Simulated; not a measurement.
```json
{"subject": "VSi2N4 bilayer (AA') in a perpendicular field", "lattice_ang": [[2.8778, 0.0, 0.0], [-1.4389, 2.4923, -0.0], [0.0, 0.0, 34.5685]], "atoms": [["N", 1.0, 1.0, 0.2604], ["Si", 0.3333, 0.6667, 0.2757], ["N", 0.3333, 0.6667, 0.3263], ["V", 1.0, 1.0, 0.3599], ["N", 0.3333, 0.6667, 0.3935], ["Si", 0.3333, 0.6667, 0.444], ["N", 1.0, 1.0, 0.4592], ["N", 0.3333, 0.6667, 0.5408], ["Si", 0.0, 1.0, 0.556], ["N", 0.0, 1.0, 0.6065], ["V", 0.3333, 0.6667, 0.6401], ["N", 0.0, 1.0, 0.6737], ["Si", 0.0, 1.0, 0.7243], ["N", 0.3333, 0.6667, 0.7396]], "method": "plane-wave DFT, PBE+U-D3(BJ), built-in PAW (and 1 further level or step)", "program": "unnamed code", "settings_of_one_run": "cutoff 420 eV, 18×18×1 k-mesh, Fermi-Dirac occupations, smearing width 0.05 eV, collinear spin, 2 layers, stack VSi2N4 bilayer (AA'), Hubbard terms V d U_eff 3 eV, starting moments on N and V, summing to 2.77556e-17 μB", "cost": "9 runs, 17 min in all on 4 threads of Intel Xeon Platinum 8259CL at 2.50GHz (Skylake/Cascade Lake), shared host (the runs of this entry)", "notes": "The run is spin-polarised, with a total moment of 0.00 μB a cell (absolute 2.96). The program’s warnings: xc potential rough in thin density. Semilocal functionals give gaps that are too small, and excitons are not included. The outer anions sit over the metal atoms, one of several polytypes of such layers and not the lowest for every compound.", "results": {"gap_without_field": "0.145 eV", "ionisation_energy_upper_face": "6.05 eV", "electron_affinity_upper_face": "5.90 eV", "equivalent_conductor_thickness_atoms_held": "16.6 Å"}}
```

[Logs are printed without paths, hosts, clocks, repeated set-up lines and the standing remarks that a program may print on its own settings, such as how far it seeks lower states.]

[Hosts, paths, dates, database ids (printed as entryN), source tags and the programs' standing remarks are cut or masked in the printed files.]

[Maps of the electrostatic potential energy from the program leave out the sawtooth potential of an applied field or a dipole correction, so their vacuum need not be flat; planar profiles and work functions include it.]
